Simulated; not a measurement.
# From LDA to G0W0: MoSeO (2H monolayer (Janus)), part 2 of 2

Wanted: the fundamental gap of MoSeO (2H monolayer (Janus)) with a many-body correction, and what it costs.

LDA, then G0W0 on it, plane waves, PAW. Known limits of the many-body steps: not at the basis limit; coarse mesh for a sheet; no spin-orbit coupling.

So far. Step 3 (Bands along the symmetry lines): The gap is indirect, with the least direct gap 1.24 eV higher.

### 4. The quasiparticle correction

Now the one-shot GW correction: screening in the RPA, then the self-energy of the levels asked for. This step takes PAW set soft_1 files.

This step: G0W0 on LDA, plane waves, PAW; PAW set soft_1.

input.yaml reads:

```yaml
crystal:
  lattice:
    - [3.0092173086, 0.0, 0.0]
    - [-1.5046086543, 2.6060586348, 0.0]
    - [0.0, 0.0, 28.9]
  atoms:
    - { symbol: Mo, position: [0.3333333333, 0.6666666667, 0.5115069025] }
    - { symbol: O, position: [0.6666666667, 0.3333333333, 0.5492521945] }
    - { symbol: Se, position: [0.6666666667, 0.3333333333, 0.4507478055] }
  periodic: [true, true, false]
kpoints:
  mp_grid: { grid: [6, 6, 1] }
hamiltonian:
  xc: lda
  pseudopotentials: { kind: paw, paw: { folder: soft_1 }, xc_functional: pbe }
scf:
  occupations: { method: fixed }
  convergence: { dr2_threshold: 1.0e-10 }
gw:
  n_empty_bands: 439
  ecut_chi: 90.0
  qp_bands: [v2, c2]
  qp_kpoints: band_edges
  screening: { model: contour_deformation }
```

Run with:

```bash
$ dft run input.yaml --threads 4 --pin off --max-ram 17510MiB --backend cpu --events-out ev --progress --plain --runs-dir out
```

Numbers of over 12 decimals in the logs are rounded to 6 here.

What it wrote:

```text
[...]
Crystal: 3 atoms, lattice volume = 226.639 Å³
Basis set: ecut = 420 eV, 4309 PW (Γ)
Bands: 22, of which v1, the nominal top of the filled ones, is band 18 counted from 1 (17 counted from 0)
Symmetry: 6 space group operations
[...]
k-points: 7 of 36 (time reversal used)
[...]
SCF iter   1: F=—  HF=-10785.305940 eV  |F-HF|=—  |Δ(HF+E_count)|=         —  Δρ=6.52e-2  dr2=1.19e1  ethr=3.10e-3  ⟨swp⟩=7.6  Hψ=924  notcnv=0  defer=14
[...]
SCF iter  15: F=-10782.376968 eV  HF=-10782.376968 eV  |F-HF|=4.37e-11  |Δ(HF+E_count)|=  6.18e-11  Δρ=7.13e-8  dr2=1.87e-11  ethr=1.00e-12  ⟨swp⟩=9.9  Hψ=1005  notcnv=0
SCF 1 converged in 15 iterations: F = -10782.376968 eV  dr2 = 1.87e-11
[...]
G₀W₀ screening: q 1/7
[... further progress lines ...]
SCF converged after 15 iterations
Free energy (F): -10782.376968 eV
[...]
Internal energy: -10782.376968 eV  (E = F + TS)
E sigma→0 (E₀):  -10782.376968 eV
Fermi energy:    -5.502906 eV
[...]
--- Band table (eV; the first three rows and the last of 7) ---
  k-point 0: bands = [... 14 lower, -9.4560, -7.2308, -7.2308, -5.5029, -3.3493, -3.3493, -2.3762, -2.3762]
  k-point 1: bands = [... 14 lower, -9.2843, -8.1543, -7.5083, -6.0258, -3.8786, -3.2937, -3.0888, -2.2992]
  k-point 2: bands = [... 14 lower, -10.3894, -8.6462, -7.4802, -6.9083, -4.2697, -3.5825, -2.5656, -1.7137]
  k-point 6: bands = [... 14 lower, -10.4619, -9.7114, -8.5987, -6.7433, -4.6231, -3.1792, -2.2424, -1.7544]
--- G₀W₀: contour deformation, 7 samples at zero and on the imaginary axis and 2 off it, 36 q-points, 439 empty bands' worth ---
  eigenvalues of the whole cell's RPA ε∞ on this k-mesh (on a slab, of 1 + 4πα/V) = 1.1514, 3.8405, 3.8405; static W/v taken at q = 0 is 0.478126
  gw.qp_kpoints: band_edges: 7 of 7 stored k-points solved, in 1 pass; an edge of the gap read off the rows below is read off those points alone
    ik  band        ε_KS         Σx   Σc(E_QP)       V_xc       Z   E_QP_lin       E_QP  E_QP is
     0    17     -7.2308   -21.1055     1.1553   -20.0726  0.7164    -7.1088    -7.1084  root
     0    18     -5.5029   -21.1637     1.2457   -20.0704  0.7092    -5.3509    -5.3505  root
     0    19     -3.3493   -16.7219    -4.3183   -22.0518  0.7040    -2.3019    -2.3377  root
     0    20     -3.3493   -16.7219    -4.3183   -22.0518  0.7040    -2.3019    -2.3377  root
     1    17     -7.5083   -20.5768     1.2078   -19.4355  0.7167    -7.4417    -7.4418  root
     1    18     -6.0258   -21.8719     1.5685   -20.4601  0.7066    -5.8697    -5.8691  root
     1    19     -3.8786   -14.3612    -3.9856   -19.2210  0.7257    -2.9771    -3.0045  root
     1    20     -3.2937   -16.4338    -4.0412   -21.4029  0.7047    -2.3338    -2.3658  root
     2    17     -7.4802   -20.3160     1.5298   -18.7438  0.7225    -7.5227    -7.5226  root
     2    18     -6.9083   -21.1931     1.8395   -19.4515  0.7008    -6.8107    -6.8105  root
     2    19     -4.2697   -14.5777    -4.0421   -19.5016  0.7202    -3.3600    -3.3879  root
     2    20     -3.5825   -16.3026    -4.2648   -21.5077  0.7094    -2.6103    -2.6421  root
     3    17     -7.2903   -20.3379     1.8085   -18.4252  0.7285    -7.3948    -7.3946  root
     3    18     -6.6758   -21.1915     1.8549   -19.4094  0.7061    -6.6031    -6.6029  root
     3    19     -4.0783   -14.7765    -4.4693   -20.1391  0.7102    -3.1525    -3.1849  root
     3    20     -3.4781   -17.0204    -4.7064   -22.7281  0.7021    -2.4364    -2.4768  root
     4    17     -8.1347   -19.3338     1.6939   -17.5129  0.7179    -8.2620    -8.2617  root
     4    18     -6.5907   -21.5362     1.6880   -19.9707  0.7090    -6.4685    -6.4681  root
     4    19     -4.3650   -14.7575    -3.8249   -19.4721  0.7253    -3.4506    -3.4753  root
     4    20     -3.5247   -15.3955    -4.3904   -20.6780  0.7062    -2.6003    -2.6327  root
     5    17     -8.4996   -21.2953     2.8906   -18.2341  0.7016    -8.6711    -8.6703  root
     5    18     -6.6487   -20.6612     1.2622   -19.5119  0.7142    -6.5361    -6.5358  root
     5    19     -4.2620   -15.3432    -4.0726   -20.3086  0.7120    -3.3385    -3.3693  root
     5    20     -3.4039   -16.0720    -4.5749   -21.5984  0.7022    -2.4174    -2.4524  root
     6    17     -8.5987   -22.4183     3.3058   -18.9879  0.6889    -8.7237    -8.7233  root
     6    18     -6.7433   -19.8382     0.7140   -19.2830  0.7180    -6.5850    -6.5844  root
     6    19     -4.6231   -16.1670    -3.9884   -21.0827  0.7107    -3.6677    -3.6957  root
     6    20     -3.1792   -14.6817    -4.3337   -19.9252  0.7095    -2.2414    -2.2694  root
```

It took 4.1 min on 4 threads of Arm Neoverse V1, shared host; peak memory 3.6 GiB; 16 min of CPU time.

Numbers from this step:

```
bands summed                                 : 457
plane waves in the screening matrix          : 447
q-points in the mesh                         : 36
G0W0 gap on the mesh                         : 1.655 eV
k of the valence top                         : 0, 0, 0
k of the conduction bottom                   : 0.3333, 0.3333, 0
starting gap on the mesh                     : 0.8798 eV
Z at the valence top                         : 0.7092
Z at the conduction bottom                   : 0.7107
least direct G0W0 gap on the computed points : 2.865 eV
```

The gap on the mesh goes from 0.88 eV to 1.65 eV, a correction of +0.77 eV. Between the two edge states, bare exchange in place of the xc potential would open the gap by 6.01 eV, and correlation takes back 5.23 eV.

Limits: finite bands, cutoff and mesh; coarse mesh for a sheet; no spin-orbit coupling. v1 is the top filled band, c1 the lowest empty one. Levels before and after the correction, in eV, zero at the valence-band top of each column:

```csv
,conduction bottom,valence top
Kohn-Sham,0.88,0.00
G0W0,1.65,0.00
```

```csv
,level,occupation,energy (eV)
Kohn-Sham,Γ v2,2,-1.728
Kohn-Sham,Γ v1,2,0.000
Kohn-Sham,Γ c1-c2,0,2.154
Kohn-Sham,(0.333 0.333 0) v2,2,-3.096
Kohn-Sham,(0.333 0.333 0) v1,2,-1.240
Kohn-Sham,(0.333 0.333 0) c1,0,0.880
Kohn-Sham,(0.333 0.333 0) c2,0,2.324
G0W0,Γ v2,2,-1.758
G0W0,Γ v1,2,0.000
G0W0,Γ c1-c2,0,3.013
G0W0,(0.333 0.333 0) v2,2,-3.373
G0W0,(0.333 0.333 0) v1,2,-1.234
G0W0,(0.333 0.333 0) c1,0,1.655
G0W0,(0.333 0.333 0) c2,0,3.081
```

How the two edges are built up, in eV (the quasiparticle level is the starting level plus Σx plus Σc less Vxc):

```csv
run,edge,start,Σx,Σc,Vxc,Z,QP
G0W0,valence top,-5.50,-21.16,1.25,-20.07,0.71,-5.35
G0W0,conduction bottom,-4.62,-16.17,-3.99,-21.08,0.71,-3.70
```

### 5. What spin-orbit coupling does to the gap

Spin-orbit coupling can split or shift the edges; a non-collinear run measures by how much.

This step: DFT, LDA with spin-orbit coupling, plane waves, PAW; PAW set soft_1.

input.yaml reads:

```yaml
crystal:
  lattice:
    - [3.0092173086, 0.0, 0.0]
    - [-1.5046086543, 2.6060586348, 0.0]
    - [0.0, 0.0, 28.9]
  atoms:
    - { symbol: Mo, position: [0.3333333333, 0.6666666667, 0.5115069025] }
    - { symbol: O, position: [0.6666666667, 0.3333333333, 0.5492521945] }
    - { symbol: Se, position: [0.6666666667, 0.3333333333, 0.4507478055] }
  periodic: [true, true, false]
kpoints:
  mp_grid: { grid: [9, 9, 1] }
  band_path:
    path:
      - [0, 0, 0]
      - [0.5, 0, 0]
      - [0.3333333333333, 0.3333333333333, 0]
      - [0, 0, 0]
    npoints: 10
hamiltonian:
  xc: lda
  pseudopotentials: { kind: paw_fr, paw: { folder: soft_1 }, xc_functional: pbe }
scf:
  occupations: { method: fermi_dirac, width: 0.02 }
  n_extra_bands: 10
magnetization:
  noncollinear: true
  spin_orbit: true
output:
  eigenvalues: true
  forces: true
  stress: true
```

What it wrote:

```text
[...]
non-collinear run that drives no moment, with spin-orbit: no starting moment large enough to seed its density (crystal.atoms[].spin), no starting occupations that ask for one, no magnetisation constraint and no magnetic field, so the semilocal B_xc is pinned to zero
Crystal: 3 atoms, lattice volume = 226.639 Å³
Basis set: ecut = 420 eV, 4309 PW (Γ)
Bands: 46, of which v1, the nominal top of the filled ones, is band 36 counted from 1 (35 counted from 0)
Symmetry: 6 space group operations + 6 with time reversal
[...]
k-points: 12 of 81 (time reversal used)
Projection manifold: j_resolved (fully-relativistic pseudo-atomic orbitals)
[...]
SCF iter   1: F=—  HF=-10786.592998 eV  |F-HF|=—  |Δ(HF+E_count)|=         —  Δρ=6.52e-2  dr2=1.19e1  dr2_m=0.00e0 (ungated)  ethr=3.10e-3  |M|=0.00e0 ∫|m|=0.00e0 μB  |m|>n=0.0e0 m-floor=0.0e0 τ_xc=0.0e0  β_m=0.30  ⟨swp⟩=18.2  Hψ=4601  notcnv=0  defer=1
[...]
spin=Noncollinear: Resta preconditioning applied to the charge; magnetization (m_x, m_y, m_z) channels mix plain (no charge-response kernel on spin).
SCF iter   2: F=—  HF=-10783.899423 eV  |F-HF|=—  |Δ(HF+E_count)|=    2.69e0  Δρ=2.06e-2  dr2=7.81e-1  dr2_m=0.00e0 (ungated)  ethr=3.10e-3  |M|=0.00e0 ∫|m|=0.00e0 μB  |m|>n=0.0e0 m-floor=0.0e0 τ_xc=0.0e0  β_m=0.30  ⟨swp⟩=4.9  Hψ=1539  notcnv=0  defer=24
[...]
SCF iter  10: F=-10783.657542 eV  HF=-10783.657542 eV  |F-HF|=9.78e-9  |Δ(HF+E_count)|=   2.24e-7  Δρ=3.53e-6  dr2=2.24e-8  dr2_m=0.00e0 (ungated)  ethr=2.78e-10  |M|=0.00e0 ∫|m|=0.00e0 μB  |m|>n=0.0e0 m-floor=0.0e0 τ_xc=0.0e0  ⟨swp⟩=25.7  Hψ=4132  notcnv=0
SCF 1 converged in 10 iterations: F = -10783.657542 eV  dr2 = 2.24e-8
[...]
SCF converged after 10 iterations
Magnetization: |M| = 0.0000 μB,  M = (+0.0000, +0.0000, +0.0000) μB
Absolute magnetization: 0.0000 μB (∫|m|)
  site 0: m = (+0.0000, +0.0000, +0.0000) μB, |m| = 0.0000 μB  (R = 0.85 Å)
  site 1: m = (+0.0000, +0.0000, +0.0000) μB, |m| = 0.0000 μB  (R = 0.85 Å)
  site 2: m = (+0.0000, +0.0000, +0.0000) μB, |m| = 0.0000 μB  (R = 1.02 Å)
Free energy (F): -10783.657542 eV
[...]
Internal energy: -10783.657542 eV  (E = F + TS)
E sigma→0 (E₀):  -10783.657542 eV
Fermi energy:    -5.070638 eV
[...]
--- Forces (eV/Å), atoms counted from 1 ---
  atom   1  Mo    -0.00000000     0.00000000     0.00849181
  atom   2  O     -0.00000000     0.00000000    -0.00418930
  atom   3  Se    -0.00000000     0.00000000    -0.00447289
  max |Σ_I F_I| component: 1.70e-4 eV/Å
--- 2D stress c σ (N/m, compression-positive) ---
        0.020105       0.000000       0.000000
        0.000000       0.020105       0.000000
        0.000000       0.000000       0.000000
  P = ½ c Tr σ = 0.0201 N/m
--- Band table (eV; the first three rows and the last of 12) ---
  k-point 0: bands = [... 32 lower, -7.1897, -7.1897, -5.5001, -5.5001, -3.3555, -3.3555, -3.3421, -3.3421, ... 6 higher]
  k-point 1: bands = [... 32 lower, -7.3992, -7.3692, -5.7127, -5.7099, -3.5481, -3.4782, -3.2727, -3.2278, ... 6 higher]
  k-point 2: bands = [... 32 lower, -7.5874, -7.5511, -6.4294, -6.4029, -4.2070, -4.1448, -3.4303, -3.4095, ... 6 higher]
  k-point 11: bands = [... 32 lower, -8.6102, -8.5895, -6.8178, -6.6647, -4.6360, -4.6114, -3.1975, -3.1584, ... 6 higher]
  ° read free of the cell's end (the report's vacuum.weakly_bound_levels)
```

It took 31 s on 4 threads; peak memory 1.1 GiB; 1.9 min of CPU time.

This step gave:

```
filled bands                    : 36
gap                             : 0.8641 eV
valence top at                  : Γ
conduction bottom at            : K
least direct gap                : 2.029 eV
cell height                     : 28.9 Å
thickness between outer atoms   : 2.847 Å
ionisation potential (top face) : 6.657 eV
electron affinity (top face)    : 5.792 eV
```

The gap stands −0.01 eV against LDA.

With spin-orbit coupling the LDA gap goes from 0.879 eV to 0.864 eV, a change of −0.015 eV, read at the same corners and edge points and on the mesh. Added to the G0W0 gap, 1.655 eV, it gives 1.640 eV.

### 6. Results

| Property | Result |
| --- | --- |
| LDA gap | 0.88 eV, indirect |
| G0W0 gap on the mesh | 1.65 eV, from k = Γ to k = (0.333, 0.333, 0.000) |
| with the spin-orbit change | 1.64 eV |
| GW settings | 6×6×1 mesh, 439 empty bands, screening to 90 eV, PAW set soft_1 files |
| known limits | not at the basis limit; coarse mesh for a sheet |

G0W0 changes the gap by +0.77 eV, from 0.88 eV to 1.65 eV on the mesh: the valence edge shifts by +0.15 eV and the conduction edge by +0.93 eV on the run's own scale; in a sheet such absolute shifts are far from their band limit. Z is 0.71 and 0.71 at the edges, as usual for well-defined quasiparticles. The GW step took 4.1 min, about 49 times the 5.1 s of the LDA step. Bands and cutoff are finite, so the gap is not at the basis limit. The miss can reach some tenths of an eV and take either sign; the mesh is an error of its own. The mesh in the plane is coarse for a sheet; gap and any exciton binding can still move on denser ones.

[Paths, hosts, dates, memory and timing lines, banners, echoed tables and standing remarks are left out of the program output.]

[Logs are printed without paths, hosts, clocks, repeated set-up lines and the standing remarks that a program may print on its own settings, such as how far it seeks lower states.]

[Runs of the session that timed out or met a known fault of the program may be left out.]

[Cells called generated may have been cut or substituted from an entry of the Crystallography Open Database or the Materials Project.]

[Hosts, paths, dates, database ids (printed as entryN), source tags and the programs' standing remarks are cut or masked in the printed files.]
